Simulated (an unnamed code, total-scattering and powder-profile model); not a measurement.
**FeCu₂: G(r) from the structure**

Space group I4/mmm (no. 139), a = 2.5396 Å, c = 11.1006 Å.

```
site  atom    x    y       z
  4e    Cu  1/2  1/2  0.1667
  2a    Fe    0    0       0
```

A made-up structure: cell and coordinates come from a PBE relaxation of a made-up starting structure.

G(r) = 4πr[ρ(r) − ρ₀] is calculated in real space: each pair gives a Gaussian of variance (Ui + Uj)(1 − δ₂/r² + Qbroad²r²) and weight bi bj/⟨b⟩², damped by exp(−(Qdamp r)²/2) and cut at Qmax. Settings: X-ray weights (bi = Z), Uiso Cu 0.0098, Fe 0.0095 Å², Qmax 22 Å⁻¹, Qdamp 0.06 Å⁻¹, Qbroad 0 Å⁻¹, δ₂ 2 Å², r up to 20.0 Å.

Predict G(r) up to 20 Å.

| maximum (Å) | G (Å⁻²) | heaviest pairs near it |
| --- | --- | --- |
| 2.56 | 12.8 | Cu–Fe 2.579 Å, 4 per Cu on average; Cu–Cu 2.540 to 2.578 Å, 8 per Cu on average; Fe–Fe 2.540 Å, 4 per Fe on average |
| 3.62 | 0.9 | Cu–Cu 3.592 to 3.701 Å, 5 per Cu on average; Cu–Fe 3.700 Å, 1 per Cu on average; Fe–Fe 3.592 Å, 4 per Fe on average |

Weights bi bj/⟨b⟩² an atom pair: Cu–Cu 1.07, Cu–Fe 0.96, Fe–Fe 0.86.

Maxima of clear prominence from the shortest distance on, r in Å (G in Å⁻²): 2.56 (12.8), 3.62 (0.9), 4.44 (10.7), 5.13 (1.2), 5.73 (4.6), 6.29 (-2.6), 6.79 (11.3), 7.69 (3.4), 8.50 (-0.2), 9.22 (8.3), 9.91 (0.5), 10.60 (1.6), 11.14 (4.6), 11.78 (0.8), 12.83 (2.9), 13.27 (4.3), 14.74 (1.8), 15.51 (2.3), 17.03 (3.1), 17.83 (0.7), 18.90 (1.3), 19.45 (2.6).

```tsv
r (Å)	G (Å⁻²)
0.90	-0.98
1.10	-1.13
1.20	-1.31
1.40	-1.45
1.50	-1.63
1.70	-1.79
1.80	-1.93
2.00	-2.14
2.20	-2.07
2.30	-1.29
2.50	10.85
2.60	12.19
2.80	-0.88
3.00	-3.04
3.10	-3.29
3.30	-3.14
3.40	-2.33
3.60	0.86
3.70	0.19
3.90	-3.36
4.10	-3.53
4.20	-1.25
4.40	10.08
4.50	9.39
4.70	-2.17
4.80	-3.96
5.00	-0.92
5.20	0.45
5.30	-2.11
5.50	-2.11
5.60	1.68
5.80	3.50
6.00	-3.22
6.10	-3.98
6.30	-2.66
6.40	-3.34
6.60	1.67
6.70	8.59
6.90	6.70
7.10	-3.80
7.20	-4.81
7.40	-4.07
7.50	-1.27
7.70	3.39
7.90	-0.01
8.00	-0.41
8.20	-1.55
8.30	-2.13
8.50	-0.25
8.60	-1.13
8.80	-1.64
9.00	1.70
9.10	5.34
9.30	6.74
9.40	1.81
9.60	-5.48
9.70	-4.11
9.90	0.53
10.10	-1.81
10.20	-3.11
10.40	-1.86
10.50	0.60
10.70	0.83
10.90	0.64
11.00	2.72
11.20	4.16
11.30	2.28
11.50	-1.86
11.60	-1.52
11.80	0.71
```

Measured cost: 99 s on 4 threads of Intel Xeon Platinum 8488C (Sapphire Rapids), shared host (unnamed code, cell relaxation, PBE, spin-polarised, FeCu2, 3 atoms, k-mesh 12×12×12, cutoff 420 eV).

[Logs are printed without paths, hosts, clocks, repeated set-up lines and the standing remarks that a program may print on its own settings, such as how far it seeks lower states.]

[A formula made up here can match a known compound.]
